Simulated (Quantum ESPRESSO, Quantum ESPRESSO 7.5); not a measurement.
**1T-PtSSe, 1 layer: a series in biaxial strain**

Aim: how the results for 1T-PtSSe, 1 layer change with biaxial strain.

Main program and level: Quantum ESPRESSO 7.5; plane-wave DFT, PBE, GBRV ultrasoft pseudopotentials.

Most raw output is cut from this account.

### Step 1. Set-up

The cell holds 3 atoms: 1 Se, 1 Pt and 1 S. Cell: a = 3.660 Å, b = 3.660 Å, c = 17.122 Å, α = 90.0°, β = 90.0°, γ = 120.0°. It derives from PtSSe. Vacuum lies along c.

Set-up: Cell and atoms are first relaxed; each strained cell is then held and the atoms relax in it. A periodic run with 15 Å of vacuum in the starting cell and a dipole correction gives the vacuum levels, and bands follow along a path.

Members -2, -1, 0, 1 and 2 took the same steps and show in the table alone.

This sheet is a model structure: its symmetry is held, and its stability is not tested here.

### Step 2. Variable-cell relaxation of the reference

What the set-up leaves free in this member is relaxed.

The input, ref.relax.in:

```
&control
  prefix = 'ref.relax'
  outdir = './out'
  pseudo_dir = './pseudo'
  nstep = 80
  forc_conv_thr = 0.0004
  calculation = 'vc-relax'
  etot_conv_thr = 1e-06
/
&system
  ibrav = 0
  nat = 3
  ntyp = 3
  ecutwfc = 50
  ecutrho = 250
  occupations = 'smearing'
  smearing = 'fd'
  degauss = 0.004
/
&electrons
  conv_thr = 1e-09
  mixing_beta = 0.4
  electron_maxstep = 120
  mixing_mode = 'plain'
/
&ions
/
&cell
  cell_dofree = '2Dxy'
  press_conv_thr = 0.3
/
ATOMIC_SPECIES
  Se  78.9710  se_pbe_v1.uspp.F.UPF
  Pt  195.0840  pt_pbe_v1.4.uspp.F.UPF
  S   32.0600  s_pbe_v1.4.uspp.F.UPF
CELL_PARAMETERS angstrom
  3.66000000000000 0.00000000000000 0.00000000000000
  -1.83000000000000 3.16965297785105 0.00000000000000
  0.00000000000000 0.00000000000000 17.12240764687045
ATOMIC_POSITIONS crystal
  Se  0.666666666700 0.333333333300 0.438022511476
  Pt  0.000000000000 0.000000000000 0.509740255919
  S   0.333333333300 0.666666666700 0.561977488524
K_POINTS automatic
  12 12 1 0 0 0
```

On the command line:

```bash
$ OMP_NUM_THREADS=1 mpirun -n 8 pw.x -nk 8 -in ref.relax.in > ref.relax.out
```

It took 2.5 min on 8 MPI ranks of Arm Neoverse V1, shared host; peak memory 1.1 GiB.

Step by step:

| step | energy less that of the first step (eV) | largest force (eV/Å) | volume (Å³) |
| --- | --- | --- | --- |
| 1 | 0.0000 | 3.6029 | 198.64 |
| 2 | -0.3984 | 2.0427 | 202.23 |
| 3 | -0.5875 | 0.6274 | 205.50 |
| 4 | -0.6102 | 0.2954 | 206.22 |
| 5 | -0.6165 | 0.1359 | 205.85 |
| 6 | -0.6236 | 0.0313 | 204.79 |
| 7 | -0.6334 | 0.1639 | 202.28 |
| 8 | -0.6391 | 0.1811 | 199.63 |
| 9 | -0.6410 | 0.0952 | 198.47 |
| 10 | -0.6414 | 0.0268 | 198.30 |
| 11 | -0.6414 | 0.0046 | 198.40 |
| 12 | -0.6414 | 0.0009 | 198.42 |
| 13 | -0.6414 | 0.0009 | 198.42 |

| cell as run | before | after | change |
| --- | --- | --- | --- |
| a (Å) | 3.660 | 3.658 | -0.1 % |
| b (Å) | 3.660 | 3.658 | -0.1 % |

The atoms that moved most (Å, along periodic axes as changes of fractional coordinates times the final cell, across vacuum about the mean position):

| atom | dx | dy | dz | length |
| --- | --- | --- | --- | --- |
| S3 | 0.000 | 0.000 | 0.243 | 0.243 |
| Se1 | 0.000 | 0.000 | -0.176 | 0.176 |
| Pt2 | 0.000 | 0.000 | -0.068 | 0.068 |

Final coordinates:

```xyz
3
Lattice="3.6580 0.0000 0.0000 -1.8290 3.1679 0.0000 0.0000 0.0000 17.1224" Properties=species:S:1:pos:R:3
Se    1.8290    1.0560    7.3244
Pt    0.0000    0.0000    8.6604
S     0.0000    2.1119    9.8657
```

 The last row is no step: it is a fresh SCF in the final cell with a new plane-wave basis, +0 meV from the row before.

This step gave:

* free energy: -3788.8686 eV
* Fermi energy: -0.5282 eV

### Step 3. Relaxing the ions, -4 %

The input, m0.relax.in:

```
&control
  prefix = 'm0.relax'
  outdir = './out'
  pseudo_dir = './pseudo'
  nstep = 40
  forc_conv_thr = 0.0003
  calculation = 'relax'
  tstress = .true.
/
&system
  ibrav = 0
  nat = 3
  ntyp = 3
  ecutwfc = 50
  ecutrho = 250
  occupations = 'smearing'
  smearing = 'fd'
  degauss = 0.002
/
&electrons
  conv_thr = 1e-09
  mixing_beta = 0.4
  electron_maxstep = 120
  mixing_mode = 'plain'
/
&ions
/
ATOMIC_SPECIES
  Se  78.9710  se_pbe_v1.uspp.F.UPF
  Pt  195.0840  pt_pbe_v1.4.uspp.F.UPF
  S   32.0600  s_pbe_v1.4.uspp.F.UPF
CELL_PARAMETERS angstrom
  3.51168287232000 0.00000000000000 0.00000000000000
  -1.75584143616000 3.04120657728000 0.00000000000000
  0.00000000000000 0.00000000000000 17.12240764700000
ATOMIC_POSITIONS crystal
  Se  0.666666666700 0.333333333300 0.427764285100
  Pt  0.000000000000 0.000000000000 0.505791192200
  S   0.333333333300 0.666666666700 0.576184778600
K_POINTS automatic
  12 12 1 0 0 0
```

On the command line:

```bash
$ OMP_NUM_THREADS=1 mpirun -n 8 pw.x -nk 8 -in m0.relax.in > m0.relax.out
```

Run time: 60 s. Hardware: 8 MPI ranks; peak memory 1 GiB.

The steps of the relaxation:

| step | energy less that of the first step (eV) | largest force (eV/Å) |
| --- | --- | --- |
| 1 | 0.0000 | 1.2881 |
| 2 | -0.0498 | 0.8650 |
| 3 | -0.0852 | 0.4437 |
| 4 | -0.0999 | 0.0363 |
| 5 | -0.1000 | 0.0105 |
| 6 | -0.1000 | 0.0043 |

The atoms that moved most (Å):

| atom | dx | dy | dz | length |
| --- | --- | --- | --- | --- |
| Se1 | 0.000 | 0.000 | -0.090 | 0.090 |
| S3 | 0.000 | 0.000 | 0.082 | 0.082 |
| Pt2 | 0.000 | 0.000 | 0.008 | 0.008 |

The relaxed structure:

```xyz
3
Lattice="3.5117 0.0000 0.0000 -1.7558 3.0412 0.0000 0.0000 0.0000 17.1224" Properties=species:S:1:pos:R:3
Se    1.7558    1.0137    7.2345
Pt    0.0000    0.0000    8.6680
S     0.0000    2.0275    9.9479
```

The relaxation lowers the energy by 33 meV an atom.

Read from the output:

* free energy: -3788.7499 eV
* Fermi energy: 0.0624 eV

### Step 4. Self-consistent run, -4 %

The self-consistent run of this member.

The input, m0.scf.in:

```
&control
  prefix = 'm0.scf'
  outdir = './out'
  pseudo_dir = './pseudo'
  calculation = 'scf'
  tprnfor = .true.
  tefield = .true.
  dipfield = .true.
/
&system
  ibrav = 0
  nat = 3
  ntyp = 3
  ecutwfc = 40
  ecutrho = 200
  occupations = 'smearing'
  smearing = 'fd'
  degauss = 0.002
  edir = 3
  emaxpos = 0.97
  eopreg = 0.04
  eamp = 0.0
  nbnd = 18
/
&electrons
  conv_thr = 1e-09
  mixing_beta = 0.4
  electron_maxstep = 120
  mixing_mode = 'plain'
/
ATOMIC_SPECIES
  Se  78.9710  se_pbe_v1.uspp.F.UPF
  Pt  195.0840  pt_pbe_v1.4.uspp.F.UPF
  S   32.0600  s_pbe_v1.4.uspp.F.UPF
CELL_PARAMETERS angstrom
  3.51168287232000 0.00000000000000 0.00000000000000
  -1.75584143616000 3.04120657728000 0.00000000000000
  0.00000000000000 0.00000000000000 17.12240764700000
ATOMIC_POSITIONS crystal
  Se  0.666666666700 0.333333333300 0.422517124300
  Pt  0.000000000000 0.000000000000 0.506237514600
  S   0.333333333300 0.666666666700 0.580985616900
K_POINTS automatic
  12 12 1 0 0 0
```

On the command line:

```bash
$ OMP_NUM_THREADS=1 mpirun -n 8 pw.x -nk 8 -in m0.scf.in > m0.scf.out
```

Run time: 30 s. Hardware: 8 MPI ranks; peak memory 0.84 GiB; 4 min of CPU time.

This step gave:

| Property | Result |
| --- | --- |
| free energy | -3788.7275 eV |
| Fermi energy | 0.021 eV |
| dipole along the normal | -0.04247 e·Å |
| valence top, on the run's zero | -0.7205 eV |
| conduction bottom, on the run's zero | 0.6532 eV |
| gap by band count | 1.374 eV |

### Step 5. Potential by pp.x, -4 %

plot_num = 11 writes the bare and Hartree potential, from which vacuum levels or, in a crystal, the mean potential are read.

The input, m0.pot.in:

```
&inputpp
  prefix = 'm0.scf'
  outdir = './out'
  filplot = 'm0.pot.dat'
  plot_num = 11
/
```

On the command line:

```bash
$ OMP_NUM_THREADS=1 mpirun -n 8 pp.x -in m0.pot.in > m0.pot.out
```

Wall time 1 s (8 MPI ranks); peak memory 0.09 GiB; 7.3 s of CPU time.

Read from the output:

* slope of the potential above: 1.37e-4 eV/Å
* upper vacuum line continued to the top atoms, over the valence top: 6.136 eV
* slope of the potential below: -1.07e-4 eV/Å
* lower vacuum line continued to the bottom atoms, over the valence top: 5.417 eV
* vacuum level at the upper face over the valence top of the mesh: 6.137 eV
* vacuum level at the lower face over the valence top of the mesh: 5.417 eV

Electrostatic potential energy of an electron, with the sawtooth; zero at the highest filled level of the SCF mesh. The potential energy, planar mean by z:

z (Å), potential energy, planar mean (eV) and a bar from the least value:
```
      0.0        5.6 #############################
      0.5        5.4 #############################
      1.0        5.4 #############################
      1.5        5.4 #############################
      2.0        5.4 #############################
      2.5        5.4 #############################
      3.0        5.4 #############################
      3.5        5.4 #############################
      4.0        5.4 #############################
      4.5        5.4 #############################
      5.0        5.3 #############################
      5.5        5.1 ############################
      6.0        4.1 ###########################
      6.5       -0.1 #####################
      7.0      -11.3 ####
      7.5      -11.9 ###
      8.0       -7.3 ##########
      8.5      -14.1 
      9.0      -12.7 ##
      9.5       -8.1 #########
     10.0      -10.1 ######
     10.5       -1.3 ###################
     11.0        4.5 ############################
     11.5        5.8 #############################
     12.0        6.1 ##############################
     12.5        6.1 ##############################
     13.0        6.1 ##############################
     13.5        6.1 ##############################
     14.0        6.1 ##############################
     14.5        6.1 ##############################
     15.0        6.1 ##############################
     15.5        6.1 ##############################
     16.0        6.1 ##############################
     16.5        6.1 ##############################
     17.0        5.7 #############################
```

### Step 6. Bands along a path, -4 %

Bands along a path place the edges.

m0.bands.in, as its differences from the input of step 4:

```diff
@@ -1,7 +1,6 @@
 &control
-  prefix = 'm0.scf'
+  prefix = 'm0.bands'
   outdir = './out'
   pseudo_dir = './pseudo'
-  calculation = 'scf'
-  tprnfor = .true.
+  calculation = 'bands'
   tefield = .true.
@@ -22,6 +21,6 @@
   eamp = 0.0
-  nbnd = 18
+  nbnd = 20
 /
 &electrons
-  conv_thr = 1e-09
+  conv_thr = 1e-07
   mixing_beta = 0.4
@@ -42,3 +41,7 @@
   S   0.333333333300 0.666666666700 0.580985616900
-K_POINTS automatic
-  12 12 1 0 0 0
+K_POINTS crystal_b
+4
+  0.0000000000 0.0000000000 0.0000000000 12
+  0.5000000000 0.0000000000 0.0000000000 12
+  0.3333333333 0.3333333333 0.0000000000 12
+  0.0000000000 0.0000000000 0.0000000000 1
```

On the command line:

```bash
$ cp -r out/m0.scf.save out/m0.bands.save
$ cp out/m0.scf.xml out/m0.bands.xml
$ OMP_NUM_THREADS=1 mpirun -n 8 pw.x -nk 8 -in m0.bands.in > m0.bands.out
```

The job ended after 16 s (8 MPI ranks; peak memory 0.69 GiB).

Read from the output:

- valence top, on the run's zero: -0.7136 eV
- conduction bottom, on the run's zero: 0.6531 eV
- gap by band count: 1.367 eV

Band numbers count within the set of bands kept for display. Electronic bands along the path, in eV, zero at the highest filled level of the SCF mesh; v1 is the highest filled band, c1 the lowest empty one:

| point | v4 | v3 | v2 | v1 | c1 | c2 | c3 | c4 |
| --- | --- | --- | --- | --- | --- | --- | --- | --- |
| Γ | -1.66 | -0.95 | -0.03 | -0.03 | 3.04 | 3.04 | 4.57 | 5.50 |
| halfway | -2.42 | -0.91 | -0.41 | -0.26 | 1.48 | 2.58 | 5.69 | 6.08 |
| M | -2.29 | -1.85 | -1.73 | -1.72 | 2.61 | 2.72 | 4.83 | 6.21 |
| halfway | -2.61 | -2.25 | -1.41 | -0.90 | 1.82 | 2.44 | 5.59 | 7.30 |
| K | -2.89 | -2.40 | -1.05 | -0.81 | 1.52 | 2.07 | 6.05 | 8.18 |
| halfway | -2.35 | -1.14 | -0.70 | -0.16 | 1.65 | 2.02 | 6.06 | 6.68 |
| Γ | -1.66 | -0.95 | -0.03 | -0.03 | 3.04 | 3.04 | 4.57 | 5.50 |

Along this path the valence top lies between Γ and M and the conduction bottom between K and Γ.

### Step 7. Relaxation with pw.x, -3 %

The input, m1.relax.in:

```
&control
  prefix = 'm1.relax'
  outdir = './out'
  pseudo_dir = './pseudo'
  nstep = 40
  forc_conv_thr = 0.0003
  calculation = 'relax'
  tstress = .true.
/
&system
  ibrav = 0
  nat = 3
  ntyp = 3
  ecutwfc = 50
  ecutrho = 250
  occupations = 'smearing'
  smearing = 'fd'
  degauss = 0.002
/
&electrons
  conv_thr = 1e-09
  mixing_beta = 0.4
  electron_maxstep = 120
  mixing_mode = 'plain'
/
&ions
/
ATOMIC_SPECIES
  Se  78.9710  se_pbe_v1.uspp.F.UPF
  Pt  195.0840  pt_pbe_v1.4.uspp.F.UPF
  S   32.0600  s_pbe_v1.4.uspp.F.UPF
CELL_PARAMETERS angstrom
  3.54826290224000 0.00000000000000 0.00000000000000
  -1.77413145112000 3.07288581246000 0.00000000000000
  0.00000000000000 0.00000000000000 17.12240764700000
ATOMIC_POSITIONS crystal
  Se  0.666666666700 0.333333333300 0.427764285100
  Pt  0.000000000000 0.000000000000 0.505791192200
  S   0.333333333300 0.666666666700 0.576184778600
K_POINTS automatic
  12 12 1 0 0 0
```

On the command line:

```bash
$ OMP_NUM_THREADS=1 mpirun -n 8 pw.x -nk 8 -in m1.relax.in > m1.relax.out
```

It took 58 s on 8 MPI ranks; peak memory 1 GiB.

Step by step:

| step | energy less that of the first step (eV) | largest force (eV/Å) |
| --- | --- | --- |
| 1 | 0.0000 | 0.9188 |
| 2 | -0.0256 | 0.6321 |
| 3 | -0.0443 | 0.3412 |
| 4 | -0.0532 | 0.0267 |
| 5 | -0.0532 | 0.0108 |
| 6 | -0.0532 | 0.0035 |

The atoms that moved most (Å):

| atom | dx | dy | dz | length |
| --- | --- | --- | --- | --- |
| Se1 | 0.000 | 0.000 | -0.067 | 0.067 |
| S3 | 0.000 | 0.000 | 0.061 | 0.061 |
| Pt2 | 0.000 | 0.000 | 0.006 | 0.006 |

Final coordinates:

```
CELL_PARAMETERS angstrom
3.54826 0.00000 0.00000
-1.77413 3.07289 0.00000
0.00000 0.00000 17.12241
ATOMIC_POSITIONS crystal
Se 0.66667 0.33333 0.42388
Pt 0.00000 0.00000 0.50611
S 0.33333 0.66667 0.57975
```

The relaxation lowers the energy by 18 meV an atom.

Read from the output:

| Quantity | Value |
| --- | --- |
| free energy | -3788.8021 eV |
| Fermi energy | -0.0645 eV |

### Step 8. SCF with pw.x, -3 %

The input, m1.scf.in:

```
&control
  prefix = 'm1.scf'
  outdir = './out'
  pseudo_dir = './pseudo'
  calculation = 'scf'
  tprnfor = .true.
  tefield = .true.
  dipfield = .true.
/
&system
  ibrav = 0
  nat = 3
  ntyp = 3
  ecutwfc = 40
  ecutrho = 200
  occupations = 'smearing'
  smearing = 'fd'
  degauss = 0.002
  edir = 3
  emaxpos = 0.97
  eopreg = 0.04
  eamp = 0.0
  nbnd = 18
/
&electrons
  conv_thr = 1e-09
  mixing_beta = 0.4
  electron_maxstep = 120
  mixing_mode = 'plain'
/
ATOMIC_SPECIES
  Se  78.9710  se_pbe_v1.uspp.F.UPF
  Pt  195.0840  pt_pbe_v1.4.uspp.F.UPF
  S   32.0600  s_pbe_v1.4.uspp.F.UPF
CELL_PARAMETERS angstrom
  3.54826290224000 0.00000000000000 0.00000000000000
  -1.77413145112000 3.07288581246000 0.00000000000000
  0.00000000000000 0.00000000000000 17.12240764700000
ATOMIC_POSITIONS crystal
  Se  0.666666666700 0.333333333300 0.423875189800
  Pt  0.000000000000 0.000000000000 0.506113807500
  S   0.333333333300 0.666666666700 0.579751258600
K_POINTS automatic
  12 12 1 0 0 0
```

On the command line:

```bash
$ OMP_NUM_THREADS=1 mpirun -n 8 pw.x -nk 8 -in m1.scf.in > m1.scf.out
```

Run time: 31 s. Hardware: 8 MPI ranks; peak memory 0.87 GiB.

This step gave:

| Property | Result |
| --- | --- |
| free energy | -3788.7797 eV |
| Fermi energy | -0.0758 eV |
| dipole along the normal | -0.04385 e·Å |
| valence top, on the run's zero | -0.9175 eV |
| conduction bottom, on the run's zero | 0.5708 eV |
| gap by band count | 1.488 eV |

### Step 9. Relaxation with pw.x, 3 %

The input, m7.relax.in:

```
&control
  prefix = 'm7.relax'
  outdir = './out'
  pseudo_dir = './pseudo'
  nstep = 40
  forc_conv_thr = 0.0003
  calculation = 'relax'
  tstress = .true.
/
&system
  ibrav = 0
  nat = 3
  ntyp = 3
  ecutwfc = 50
  ecutrho = 250
  occupations = 'smearing'
  smearing = 'fd'
  degauss = 0.002
/
&electrons
  conv_thr = 1e-09
  mixing_beta = 0.4
  electron_maxstep = 120
  mixing_mode = 'plain'
/
&ions
/
ATOMIC_SPECIES
  Se  78.9710  se_pbe_v1.uspp.F.UPF
  Pt  195.0840  pt_pbe_v1.4.uspp.F.UPF
  S   32.0600  s_pbe_v1.4.uspp.F.UPF
CELL_PARAMETERS angstrom
  3.76774308176000 0.00000000000000 0.00000000000000
  -1.88387154088000 3.26296122354000 0.00000000000000
  0.00000000000000 0.00000000000000 17.12240764700000
ATOMIC_POSITIONS crystal
  Se  0.666666666700 0.333333333300 0.427764285100
  Pt  0.000000000000 0.000000000000 0.505791192200
  S   0.333333333300 0.666666666700 0.576184778600
K_POINTS automatic
  12 12 1 0 0 0
```

On the command line:

```bash
$ OMP_NUM_THREADS=1 mpirun -n 8 pw.x -nk 8 -in m7.relax.in > m7.relax.out
```

Run time: 92 s. Hardware: 8 MPI ranks; peak memory 1.1 GiB; 12 min of CPU time.

The steps of the relaxation:

| step | energy less that of the first step (eV) | largest force (eV/Å) |
| --- | --- | --- |
| 1 | 0.0000 | 0.6809 |
| 2 | -0.0146 | 0.5246 |
| 3 | -0.0269 | 0.3535 |
| 4 | -0.0371 | 0.1286 |
| 5 | -0.0383 | 0.0305 |
| 6 | -0.0383 | 0.0153 |
| 7 | -0.0384 | 0.0000 |

The atoms that moved most (Å):

| atom | dx | dy | dz | length |
| --- | --- | --- | --- | --- |
| Se1 | 0.000 | 0.000 | 0.062 | 0.062 |
| S3 | 0.000 | 0.000 | -0.058 | 0.058 |

Final coordinates:

```
Se Pt S
1.0
     3.76774    0.00000    0.00000
    -1.88387    3.26296    0.00000
     0.00000    0.00000   17.12241
Se Pt S
1 1 1
Direct
  0.66667 0.33333 0.43141
  0.00000 0.00000 0.50554
  0.33333 0.66667 0.57279
```

The relaxation lowers the energy by 13 meV an atom.

Read from the output:

```
free energy  : -3788.8083 eV
Fermi energy : -0.8881 eV
```

(Continued in part 2 of 2.)

[Logs are printed without paths, hosts, clocks, repeated set-up lines and the standing remarks that a program may print on its own settings, such as how far it seeks lower states.]

[Hosts, paths, dates, database ids (printed as entryN), source tags and the programs' standing remarks are cut or masked in the printed files.]

[Maps of the electrostatic potential energy from the unnamed code leave out the sawtooth potential of an applied field or a dipole correction, so their vacuum need not be flat; planar profiles and work functions include it.]
